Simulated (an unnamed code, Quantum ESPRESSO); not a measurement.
# GaN (001), wurtzite: biaxial strain and the free axis

A thin film takes the in-plane lattice of its substrate and is free along the normal. How do the free axis and the stress follow the misfit? The strained cell has c along the film normal; unstrained it is a = 3.1837 Å, b = 3.1837 Å, c = 5.1872 Å, α = 90.00°, β = 90.00°, γ = 120.00°, with 4 atoms.

Calculated with Quantum ESPRESSO 7.5, PBEsol, GBRV 1.5 ultrasoft potentials, cutoff 680 eV, Fermi–Dirac smearing 0.02 eV, k-mesh 10×10×6, no spin polarisation, no spin-orbit coupling.

Relaxed positions at −3 %:

```csv
atom,x,y,z
Ga,0.3333,0.6667,0.9962
Ga,0.6667,0.3333,0.4962
N,0.6667,0.3333,0.1278
N,0.3333,0.6667,0.6278
```

```csv
ε∥ (%),a (Å),c (Å),ε⊥ (%),"σ (GPa, tension positive)"
−3,3.0882,5.2641,1.483,−14.25
−2,3.1200,5.2380,0.980,−9.17
−1,3.1519,5.2122,0.481,−4.41
2,3.2474,5.1364,−0.978,7.94
3,3.2792,5.1114,−1.461,11.43
```

**Question.** A film of this kind shows the reflection with d = c/2 at 2θ = 34.732° (Cu Kα1, λ = 1.5406 Å). What are its in-plane strain and stress?

Least squares with y = y0 + y1 ε + y2 ε² (ε in %) gives ε⊥ = −0.010 + (−0.4902) ε + (0.0024) ε² and σ = 0.03 + (4.279) ε + (−0.160) ε² GPa. The linear terms put the ratio of free to applied strain at −0.490 and the biaxial modulus at 428 GPa.

Bragg's law gives c = 2λ/(2 sin θ) = 5.1616 Å, so ε⊥ = −0.494 %. Solving the quadratic for the root near zero gives ε∥ = 0.99 % and σ = 4.11 GPa. The run was made at +1 % and its stress is 4.14 GPa.

With c as the unique axis, zero normal stress gives ε⊥/ε∥ = −2C13/C33 for relaxed atoms, so 2C13/C33 is about 0.49.

The negative ε² term means that the crystal stiffens in compression and softens in tension.

The same fit over all rows at other levels or in other programs gives the strain ratio = −0.497 with LDA (Quantum ESPRESSO, GBRV), −0.490 with PBEsol (Quantum ESPRESSO, PseudoDojo) and −0.485 with PBEsol (unnamed code).

Wall times in the study that this comes from, which may hold more runs than are used here (GaN, 4 atoms), on shared hosts:

| program | run | level | k-mesh | cutoff | hardware | runs | wall time |
| --- | --- | --- | --- | --- | --- | --- | --- |
| unnamed code | cell relaxation | PBEsol | 10×10×6 | 600 eV | 8 threads of Arm Neoverse V1 | 1 | 6.5 s |
| unnamed code | cell relaxation and bands | PBEsol | 10×10×6 | 600 eV | 8 threads of Arm Neoverse V1 | 7 | 6.4 to 10 s each |

[Logs are printed without paths, hosts, clocks, repeated set-up lines and the standing remarks that a program may print on its own settings, such as how far it seeks lower states.]
